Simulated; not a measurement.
# What In2O (built on the sites of a database entry of Al2O) distorts into, part 2 of 3

Wanted: the energy along a soft mode of In2O (built on the sites of a database entry of Al2O) and the structure at the end.

DFT PBE+D4, scalar-relativistic, plane waves, PAW.

So far, highest frequency on the path or at a solved wavevector (cm⁻¹): step 2 (phonons on a q mesh) 125. Also lowest frequency on the path (cm⁻¹): step 2 -292.

The structure was built from a prototype and need not be the compound's stable phase.

## 4. The mode frozen in, largest atomic shift 0.6 Å

The atoms are moved along the unstable eigenvector, the largest shift by 0.6 Å, with the cell fixed.

Contents of input.yaml:

```yaml
crystal:
  lattice:
    - [0.0, -3.1691648939, -3.1691648939]
    - [0.0, 3.1691648939, -3.1691648939]
    - [6.3383297878, 0.0, 0.0]
  atoms:
    - { symbol: In, position: [-0.0015312205, 0.5015312205, 0.75] }
    - { symbol: In, position: [0.5015312205, -0.0015312205, 0.25] }
    - { symbol: In, position: [-0.0015312205, 0.5015312205, 0.25] }
    - { symbol: In, position: [0.5015312205, -0.0015312205, 0.75] }
    - { symbol: O, position: [0.0946621618, 0.0946621618, 0.0] }
    - { symbol: O, position: [0.4053378382, 0.4053378382, 0.5] }
kpoints:
  mp_grid: { grid: [8, 8, 6] }
hamiltonian:
  xc: pbe
  dispersion: d4
scf:
  occupations: { method: methfessel_paxton, width: 0.2 }
output:
  forces: true
  stress: true
  eigenvalues: true
```

The run is started by

```sh
dft run input.yaml --threads 8 --pin off --max-ram 14336MiB --backend cpu --events-out ev --progress --plain --runs-dir out
```

Numbers of over 12 decimals in the logs are rounded to 6 here.

Output:

```text
[...]
Crystal: 6 atoms, lattice volume = 127.319 Å³
Basis set: ecut = 420 eV, 2477 PW (Γ), exchange–correlation on 60×60×90 points (8 copies of the dense FFT grid, shifted against one another)
Bands: 39, of which v1, the nominal top of the filled ones, is band 32 counted from 1 (31 counted from 0)
Symmetry: 8 space group operations
[...]
k-points: 84 of 384
[...]
k-point 0: bands = [... 28 lower, 5.9790, 7.4288, 7.6582, 8.3436, 9.3676, 10.4749, 10.6343, 11.2351, ... 3 higher]
  k-point 1: bands = [... 28 lower, 5.9801, 6.7186, 8.2988, 8.6060, 8.9651, 10.6364, 10.7466, 11.2748, ... 3 higher]
  k-point 2: bands = [... 28 lower, 6.0820, 6.2872, 8.2135, 8.4656, 9.8705, 10.6795, 10.8692, 11.4031, ... 3 higher]
  k-point 83: bands = [... 28 lower, 6.9431, 6.9431, 8.1714, 8.1714, 8.7298, 8.7298, 10.3811, 10.3811, ... 3 higher]
[key lines of the parts left out:]
SCF converged after 6 iterations
Free energy (F): -23524.982908 eV
Fermi energy:    8.730908 eV
P = ⅓ Tr σ = -0.9906 GPa (-9.906 kbar)
```

It took 2.1 s on 8 threads of Intel Xeon Platinum 8488C (Sapphire Rapids), shared host; peak memory 0.79 GiB.

This step gave:

* pressure: -0.9906 GPa
* energy from the undistorted cell: -183.4 meV/atom

The energy, extrapolated to zero smearing, is -183.38 meV/atom against the undistorted cell.

The run ends at a pressure of -0.99 GPa, with forces up to 1.2 eV/Å.

## 5. Energy along the mode, all amplitudes (two of the runs are shown above)

An imaginary frequency means negative curvature, so the energy should fall and then rise again as anharmonic terms take over.

This step gave:

```
depth at the lowest point sampled  : 183.4 meV/atom
largest atomic shift at that point : 0.6 Å
```

Energy from the parent against largest atomic shift:

```csv
largest atomic shift (Å),energy from the parent (meV/atom)
0.000,0
0.040,-1.17
0.080,-4.65
0.140,-14.3
0.220,-34.8
0.320,-69.8
0.450,-122
0.600,-183
```

Displacement at unit largest shift by atom:

```
atom  x (Å)  y (Å)  z (Å)  size
 In1   0.00   0.02   0.00  0.02
 In2   0.00  -0.02   0.00  0.02
 In3   0.00   0.02   0.00  0.02
 In4   0.00  -0.02   0.00  0.02
  O5   0.00   0.00  -1.00  1.00
  O6   0.00   0.00   1.00  1.00
```

The lowest of the steps tried is the last one, at 0.6 Å, 183 meV/atom below the parent; the bottom of the well need not coincide with a step.

## 6. Relaxation from the frozen mode

Starting from the lowest point found, all atoms and the cell are let go, so that strain and other modes of the same symmetry can join in.

Edit input.yaml of step 4 so:

```diff
@@ -23 +23,6 @@
   eigenvalues: true
+relax:
+  adjacent_minimum: "off"
+  f_tol: 0.002
+  max_steps: 120
+  cell: { stress_tol: 0.03 }
```

Output:

```text
[...]
Crystal: 6 atoms, lattice volume = 127.319 Å³
Basis set: ecut = 420 eV, 2477 PW (Γ), exchange–correlation on 60×60×90 points (8 copies of the dense FFT grid, shifted against one another)
Bands: 39, of which v1, the nominal top of the filled ones, is band 32 counted from 1 (31 counted from 0)
Symmetry: 8 space group operations
[...]
k-points: 84 of 384
[...]
SCF iter   1: F=—  HF=-23524.987396 eV  |F-HF|=—  |Δ(HF+E_count)|=         —  Δρ=4.54e-3  dr2=2.40e-2  ethr=1.77e-3  ⟨swp⟩=6.1  Hψ=12616  notcnv=0
[...]
SCF iter   6: F=-23524.982908 eV  HF=-23524.982908 eV  |F-HF|=3.38e-8  |Δ(HF+E_count)|=   1.34e-6  S|Δr|=    0.00e0  Δρ=6.58e-6  dr2=4.32e-8  ethr=1.56e-10  ⟨swp⟩=7.7  Hψ=16923  notcnv=0
SCF 1 converged in 6 iterations: F = -23524.982908 eV  dr2 = 4.32e-8
[...]
relax step   1: F+E_penalty+E_count = -23524.98290777 eV  Δ(F+E_penalty+E_count) = +0.000e0 eV  max|allowed force component| = 1.157e0 eV/Å  Δτ_max = 0.0000 Å  P = -0.991 GPa  Ω = 127.319 Å³  (6 SCF iters, dr2 threshold 1.00e-7 eV, accepted)
Crystal: 6 atoms, lattice volume = 127.413 Å³
Basis set: ecut = 420 eV, 2489 PW (Γ), exchange–correlation on 60×60×90 points (8 copies of the dense FFT grid, shifted against one another)
[...]
SCF iter   7: F=-23525.395925 eV  HF=-23525.395925 eV  |F-HF|=7.10e-8  |Δ(HF+E_count)|=   1.02e-6  S|Δr|=    0.00e0  Δρ=8.66e-6  dr2=1.33e-7  ethr=9.37e-10  ⟨swp⟩=6.3  Hψ=12797  notcnv=0
SCF 2 converged in 7 iterations: F = -23525.395925 eV  dr2 = 1.33e-7
[...]
relax step   2: F+E_penalty+E_count = -23525.39592541 eV  Δ(F+E_penalty+E_count) = -4.130e-1 eV  max|allowed force component| = 9.283e-1 eV/Å  Δτ_max = 0.1949 Å  P = -1.463 GPa  Ω = 127.413 Å³  energy of the carried Pulay correction = -1.276e-4 eV  (7 SCF iters, dr2 threshold 6.00e-7 eV, accepted)
Crystal: 6 atoms, lattice volume = 125.136 Å³
Basis set: ecut = 420 eV, 2461 PW (Γ), exchange–correlation on 60×60×90 points (8 copies of the dense FFT grid, shifted against one another)
[...]
SCF iter   7: F=-23525.776360 eV  HF=-23525.776360 eV  |F-HF|=2.93e-8  |Δ(HF+E_count)|=   3.05e-7  S|Δr|=    0.00e0  Δρ=6.31e-6  dr2=7.16e-8  ethr=9.37e-10  ⟨swp⟩=4.9  Hψ=11601  notcnv=0
SCF 3 converged in 7 iterations: F = -23525.776360 eV  dr2 = 7.16e-8
relax step   3: F+E_penalty+E_count = -23525.77636014 eV  Δ(F+E_penalty+E_count) = -3.804e-1 eV  max|allowed force component| = 6.495e-1 eV/Å  Δτ_max = 0.1951 Å  P = +1.157 GPa  Ω = 125.136 Å³  energy of the carried Pulay correction = +3.014e-3 eV  (7 SCF iters, dr2 threshold 6.00e-7 eV, accepted)
[... from here on, the SCF cycles and remarks between the steps are left out ...]
relax step   4: F+E_penalty+E_count = -23526.06098787 eV  Δ(F+E_penalty+E_count) = -2.846e-1 eV  max|allowed force component| = 4.362e-1 eV/Å  Δτ_max = 0.1926 Å  P = +0.397 GPa  Ω = 127.561 Å³  energy of the carried Pulay correction = -3.308e-4 eV  (7 SCF iters, dr2 threshold 6.00e-7 eV, accepted)
relax step   5: F+E_penalty+E_count = -23526.25475838 eV  Δ(F+E_penalty+E_count) = -1.938e-1 eV  max|allowed force component| = 2.763e-1 eV/Å  Δτ_max = 0.1941 Å  P = +0.279 GPa  Ω = 129.600 Å³  energy of the carried Pulay correction = -3.094e-3 eV  (7 SCF iters, dr2 threshold 6.00e-7 eV, accepted)
relax step   6: F+E_penalty+E_count = -23526.34054791 eV  Δ(F+E_penalty+E_count) = -8.579e-2 eV  max|allowed force component| = 5.418e-2 eV/Å  Δτ_max = 0.1950 Å  P = -0.112 GPa  Ω = 131.926 Å³  energy of the carried Pulay correction = -6.194e-3 eV  (7 SCF iters, dr2 threshold 6.00e-7 eV, accepted)
relax step   7: F+E_penalty+E_count = -23526.34946947 eV  Δ(F+E_penalty+E_count) = -8.922e-3 eV  max|allowed force component| = 5.863e-2 eV/Å  Δτ_max = 0.0357 Å  P = -0.444 GPa  Ω = 134.333 Å³  energy of the carried Pulay correction = -9.344e-3 eV  (6 SCF iters, dr2 threshold 6.00e-7 eV, accepted)
relax step   8: F+E_penalty+E_count = -23526.35205531 eV  Δ(F+E_penalty+E_count) = -2.586e-3 eV  max|allowed force component| = 8.474e-4 eV/Å  Δτ_max = 0.0121 Å  P = -0.056 GPa  Ω = 134.015 Å³  energy of the carried Pulay correction = -8.931e-3 eV  (5 SCF iters, dr2 threshold 6.00e-7 eV, accepted)
relax step   9: F+E_penalty+E_count = -23526.35243040 eV  Δ(F+E_penalty+E_count) = -3.751e-4 eV  max|allowed force component| = 1.146e-2 eV/Å  Δτ_max = 0.0013 Å  P = +0.012 GPa  Ω = 133.714 Å³  energy of the carried Pulay correction = -8.540e-3 eV  (5 SCF iters, dr2 threshold 1.35e-8 eV, rejected (line search))
relax step  10: F+E_penalty+E_count = -23526.35229293 eV  Δ(F+E_penalty+E_count) = -2.376e-4 eV  max|allowed force component| = 9.965e-5 eV/Å  Δτ_max = 0.0003 Å  P = -0.003 GPa  Ω = 133.857 Å³  energy of the carried Pulay correction = -8.725e-3 eV  (7 SCF iters, accepted)
relax step  11: F+E_penalty+E_count = -23526.40313507 eV  Δ(F+E_penalty+E_count) = -5.084e-2 eV  max|allowed force component| = 2.582e-3 eV/Å  Δτ_max = 0.0000 Å  P = +0.451 GPa  Ω = 133.857 Å³  stress off target by 1.14e0 GPa  SCF on the basis re-selected at this cell (its energy is not comparable with the rows above)  (7 SCF iters)
relax step  12: F+E_penalty+E_count = -23526.41998227 eV  Δ(F+E_penalty+E_count) = -1.685e-2 eV  max|allowed force component| = 4.049e-3 eV/Å  Δτ_max = 0.0309 Å  P = +0.382 GPa  Ω = 135.711 Å³  energy of the carried Pulay correction = -2.755e-3 eV  (6 SCF iters, dr2 threshold 6.00e-7 eV, accepted)
relax step  13: F+E_penalty+E_count = -23526.43786449 eV  Δ(F+E_penalty+E_count) = -1.788e-2 eV  max|allowed force component| = 3.361e-2 eV/Å  Δτ_max = 0.0443 Å  P = +0.297 GPa  Ω = 138.642 Å³  energy of the carried Pulay correction = -7.697e-3 eV  (6 SCF iters, dr2 threshold 6.00e-7 eV, accepted)
relax step  14: F+E_penalty+E_count = -23526.44840134 eV  Δ(F+E_penalty+E_count) = -1.054e-2 eV  max|allowed force component| = 3.833e-2 eV/Å  Δτ_max = 0.0456 Å  P = +0.019 GPa  Ω = 141.602 Å³  energy of the carried Pulay correction = -1.341e-2 eV  (6 SCF iters, dr2 threshold 6.00e-7 eV, accepted)
relax step  15: F+E_penalty+E_count = -23526.44718857 eV  Δ(F+E_penalty+E_count) = +1.213e-3 eV  max|allowed force component| = 2.388e-3 eV/Å  Δτ_max = 0.0219 Å  P = -0.088 GPa  Ω = 142.899 Å³  energy of the carried Pulay correction = -1.619e-2 eV  (6 SCF iters, dr2 threshold 9.18e-8 eV, accepted)
relax step  16: F+E_penalty+E_count = -23526.44835211 eV  Δ(F+E_penalty+E_count) = -1.164e-3 eV  max|allowed force component| = 1.236e-3 eV/Å  Δτ_max = 0.0047 Å  P = +0.007 GPa  Ω = 142.416 Å³  energy of the carried Pulay correction = -1.513e-2 eV  (5 SCF iters, dr2 threshold 3.12e-8 eV, accepted)
relax step  17: F+E_penalty+E_count = -23526.44822652 eV  Δ(F+E_penalty+E_count) = +1.256e-4 eV  max|allowed force component| = 2.028e-3 eV/Å  Δτ_max = 0.0022 Å  P = +0.015 GPa  Ω = 142.483 Å³  energy of the carried Pulay correction = -1.527e-2 eV  (7 SCF iters, accepted)
relax step  18: F+E_penalty+E_count = -23526.44817185 eV  Δ(F+E_penalty+E_count) = +5.467e-5 eV  max|allowed force component| = 2.352e-4 eV/Å  Δτ_max = 0.0003 Å  P = +0.001 GPa  Ω = 142.508 Å³  energy of the carried Pulay correction = -1.532e-2 eV  (6 SCF iters, dr2 threshold 2.57e-10 eV, accepted)
relax step  19: F+E_penalty+E_count = -23526.48846228 eV  Δ(F+E_penalty+E_count) = -4.029e-2 eV  max|allowed force component| = 2.355e-3 eV/Å  Δτ_max = 0.0000 Å  P = +0.198 GPa  Ω = 142.508 Å³  stress off target by 6.94e-1 GPa  SCF on the basis re-selected at this cell (its energy is not comparable with the rows above)  (7 SCF iters)
relax step  20: F+E_penalty+E_count = -23526.50259695 eV  Δ(F+E_penalty+E_count) = -1.413e-2 eV  max|allowed force component| = 2.784e-2 eV/Å  Δτ_max = 0.0456 Å  P = +0.222 GPa  Ω = 144.630 Å³  energy of the carried Pulay correction = -2.830e-3 eV  (6 SCF iters, dr2 threshold 6.00e-7 eV, accepted)
relax step  21: F+E_penalty+E_count = -23526.50223966 eV  Δ(F+E_penalty+E_count) = +3.573e-4 eV  max|allowed force component| = 1.266e-3 eV/Å  Δτ_max = 0.0109 Å  P = +0.017 GPa  Ω = 145.880 Å³  energy of the carried Pulay correction = -4.756e-3 eV  (5 SCF iters, dr2 threshold 5.46e-7 eV, accepted)
relax step  22: F+E_penalty+E_count = -23526.50249034 eV  Δ(F+E_penalty+E_count) = -2.507e-4 eV  max|allowed force component| = 1.465e-3 eV/Å  Δτ_max = 0.0026 Å  P = -0.006 GPa  Ω = 145.786 Å³  energy of the carried Pulay correction = -4.618e-3 eV  (5 SCF iters, dr2 threshold 2.58e-8 eV, accepted)
relax step  23: F+E_penalty+E_count = -23526.51068115 eV  Δ(F+E_penalty+E_count) = -8.191e-3 eV  max|allowed force component| = 2.985e-3 eV/Å  Δτ_max = 0.0000 Å  P = +0.017 GPa  Ω = 145.786 Å³  stress off target by 1.39e-1 GPa  SCF on the basis re-selected at this cell (its energy is not comparable with the rows above)  (7 SCF iters)
relax step  24: F+E_penalty+E_count = -23526.51068468 eV  Δ(F+E_penalty+E_count) = -3.532e-6 eV  max|allowed force component| = 1.874e-2 eV/Å  Δτ_max = 0.0122 Å  P = +0.018 GPa  Ω = 146.409 Å³  energy of the carried Pulay correction = -7.721e-4 eV  (6 SCF iters, dr2 threshold 4.85e-8 eV, accepted)
relax step  25: F+E_penalty+E_count = -23526.51087392 eV  Δ(F+E_penalty+E_count) = -1.892e-4 eV  max|allowed force component| = 4.126e-3 eV/Å  Δτ_max = 0.0017 Å  P = -0.003 GPa  Ω = 146.333 Å³  energy of the carried Pulay correction = -6.697e-4 eV  (5 SCF iters, dr2 threshold 2.50e-8 eV, accepted)
relax step  26: F+E_penalty+E_count = -23526.51085570 eV  Δ(F+E_penalty+E_count) = +1.823e-5 eV  max|allowed force component| = 3.851e-5 eV/Å  Δτ_max = 0.0002 Å  P = +0.001 GPa  Ω = 146.348 Å³  energy of the carried Pulay correction = -6.916e-4 eV  (4 SCF iters, dr2 threshold 1.06e-9 eV, accepted)
[...]
SCF iter   6: F=-23526.511722 eV  HF=-23526.511722 eV  |F-HF|=3.64e-12  |Δ(HF+E_count)|=  6.55e-11  S|Δr|=    0.00e0  Δρ=6.35e-8  dr2=3.96e-12  ethr=1.00e-12  ⟨swp⟩=5.4  Hψ=16553  notcnv=0
SCF 27 converged in 6 iterations: F = -23526.511722 eV  dr2 = 3.96e-12
relax step  27: F+E_penalty+E_count = -23526.51172185 eV  Δ(F+E_penalty+E_count) = -8.662e-4 eV  max|allowed force component| = 3.613e-4 eV/Å  Δτ_max = 0.0000 Å  P = +0.001 GPa  Ω = 146.348 Å³  stress off target by 2.07e-2 GPa  SCF on the basis re-selected at this cell (its energy is not comparable with the rows above)  (6 SCF iters)
[...]
SCF converged after 6 iterations
[...]
Free energy (F): -23526.511722 eV
[...]
Internal energy: -23526.514098 eV  (E = F + TS)
E sigma→0 (E₀):  -23526.512316 eV
Entropy (-TS):   0.002376 eV (0.396 meV/atom)
Fermi energy:    7.223012 eV
[...]
--- Forces (eV/Å), atoms counted from 1 ---
  atom   1  In     0.00000000    -0.00036133     0.00000000
  atom   2  In     0.00000000     0.00036133     0.00000000
  atom   3  In     0.00000000    -0.00036133     0.00000000
  atom   4  In     0.00000000     0.00036133     0.00000000
  atom   5  O      0.00000000     0.00000000     0.00003444
  atom   6  O      0.00000000     0.00000000    -0.00003444
  max |Σ_I F_I| component: 1.04e-17 eV/Å
--- Stress (GPa, compression-positive) ---
       -0.005407       0.000000       0.000000
        0.000000       0.020663       0.000000
        0.000000       0.000000      -0.012492
  P = ⅓ Tr σ = 0.0009 GPa (0.009 kbar)
--- Band table (eV; the first three rows and the last of 84) ---
  k-point 0: bands = [... 28 lower, 4.4614, 5.2324, 5.9557, 6.1103, 7.3753, 8.4100, 8.6136, 11.3071, ... 3 higher]
  k-point 1: bands = [... 28 lower, 4.4231, 4.5014, 6.0704, 7.1143, 7.4738, 8.1432, 8.6459, 11.3915, ... 3 higher]
  k-point 2: bands = [... 28 lower, 4.0563, 4.3207, 6.4038, 7.5513, 7.7540, 8.5285, 8.6802, 11.2756, ... 3 higher]
  k-point 83: bands = [... 28 lower, 4.9341, 4.9341, 6.8233, 6.8233, 7.4145, 7.4145, 8.9478, 8.9478, ... 3 higher]
--- Relaxed structure (23 steps of the walk, 22 accepted, 4 SCFs on fresh bases) ---
  F+E_penalty+E_count = -23526.51172185 eV   max|allowed force component| = 3.613e-4 eV/Å   (the final SCF, on the basis selected at the relaxed cell)
  cell:  # Å, volume = 146.3475 Å³
    - [0.0, -4.217280, -2.758694]
    - [0.0, 4.217280, -2.758694]
    - [6.289546, 0.0, 0.0]
  atoms:
    - { symbol: In, position: [0.057291, 0.442709, 0.750000] }
    - { symbol: In, position: [0.442709, 0.057291, 0.250000] }
    - { symbol: In, position: [0.057291, 0.442709, 0.250000] }
    - { symbol: In, position: [0.442709, 0.057291, 0.750000] }
    - { symbol: O, position: [0.250005, 0.250005, 0] }
    - { symbol: O, position: [0.249995, 0.249995, 0.500000] }
```

Elapsed: 67 s, on 8 threads; peak memory 0.92 GiB.

The steps of the relaxation (22 of 27):

```csv
step,energy less that of the first step (eV),largest force component (eV/Å),pressure (GPa),volume (Å³)
1,0.0000,1.1571,-0.99,127.32
2,-0.4130,0.9283,-1.46,127.41
3,-0.7935,0.6495,1.16,125.14
5,-1.2718,0.2763,0.28,129.60
6,-1.3576,0.0542,-0.11,131.93
7,-1.3666,0.0586,-0.44,134.33
8,-1.3691,0.0008,-0.06,134.02
10,-1.3694,0.0001,0.00,133.86
11*,-1.4202,0.0026,0.45,133.86
12,-1.4371,0.0040,0.38,135.71
13,-1.4550,0.0336,0.30,138.64
15,-1.4643,0.0024,-0.09,142.90
16,-1.4654,0.0012,0.01,142.42
17,-1.4653,0.0020,0.01,142.48
18,-1.4653,0.0002,0.00,142.51
20,-1.5197,0.0278,0.22,144.63
21,-1.5193,0.0013,0.02,145.88
22,-1.5196,0.0015,-0.01,145.79
23*,-1.5278,0.0030,0.02,145.79
25,-1.5280,0.0041,0.00,146.33
26,-1.5279,0.0000,0.00,146.35
27*,-1.5288,0.0004,0.00,146.35
```

Relaxation steps marked * repeat the geometry before them on a plane-wave basis chosen anew for their cell, so energy and pressure can jump there. Other such steps can lie between the rows shown. Relaxation step 9 was tried and not accepted.

Forces are held to the 8 operations that the run works with; a distortion that breaks them can't arise in this run.

```
     cell as run  before   after   change
           a (Å)   4.482   5.039  +12.4 %
           b (Å)   4.482   5.039  +12.4 %
           c (Å)   6.338   6.290   -0.8 %
           γ (°)   90.00  113.62  +26.2 %
volume (Å³/atom)   21.22   24.39  +14.9 %
```

The atoms that moved most (Å, as changes of fractional coordinates times the final cell):

| atom | dx | dy | dz | length |
| --- | --- | --- | --- | --- |
| O5 | 0.000 | 0.000 | -0.857 | 0.857 |
| O6 | 0.000 | 0.000 | 0.857 | 0.857 |
| In4 | 0.000 | 0.496 | 0.000 | 0.496 |
| In1 | 0.000 | -0.496 | 0.000 | 0.496 |
| In2 | 0.000 | 0.496 | 0.000 | 0.496 |
| In3 | 0.000 | -0.496 | 0.000 | 0.496 |

The relaxed structure:

```cif
data_structure
_symmetry_space_group_name_H-M 'P 1'
_symmetry_Int_Tables_number 1
_cell_length_a 5.0394
_cell_length_b 5.0394
_cell_length_c 6.2895
_cell_angle_alpha 90.000
_cell_angle_beta 90.000
_cell_angle_gamma 113.619
_cell_volume 146.35
loop_
_atom_site_label
_atom_site_type_symbol
_atom_site_fract_x
_atom_site_fract_y
_atom_site_fract_z
_atom_site_occupancy
In1 In 0.05729 0.44271 0.75000 1
In2 In 0.44271 0.05729 0.25000 1
In3 In 0.05729 0.44271 0.25000 1
In4 In 0.44271 0.05729 0.75000 1
O5 O 0.25000 0.25000 0.00000 1
O6 O 0.25000 0.25000 0.50000 1
```

This step gave:

```yaml
pressure: 9.21e-4 GPa
volume_per_atom: 24.39 Å³
```

The distorted start has space group Cmcm; the relaxation ends in Cmmm.

(Continued in part 3 of 3.)

[Logs are printed without paths, hosts, clocks, repeated set-up lines and the standing remarks that a program may print on its own settings, such as how far it seeks lower states.]

[Hosts, paths, dates, database ids (printed as entryN), source tags and the programs' standing remarks are cut or masked in the printed files.]
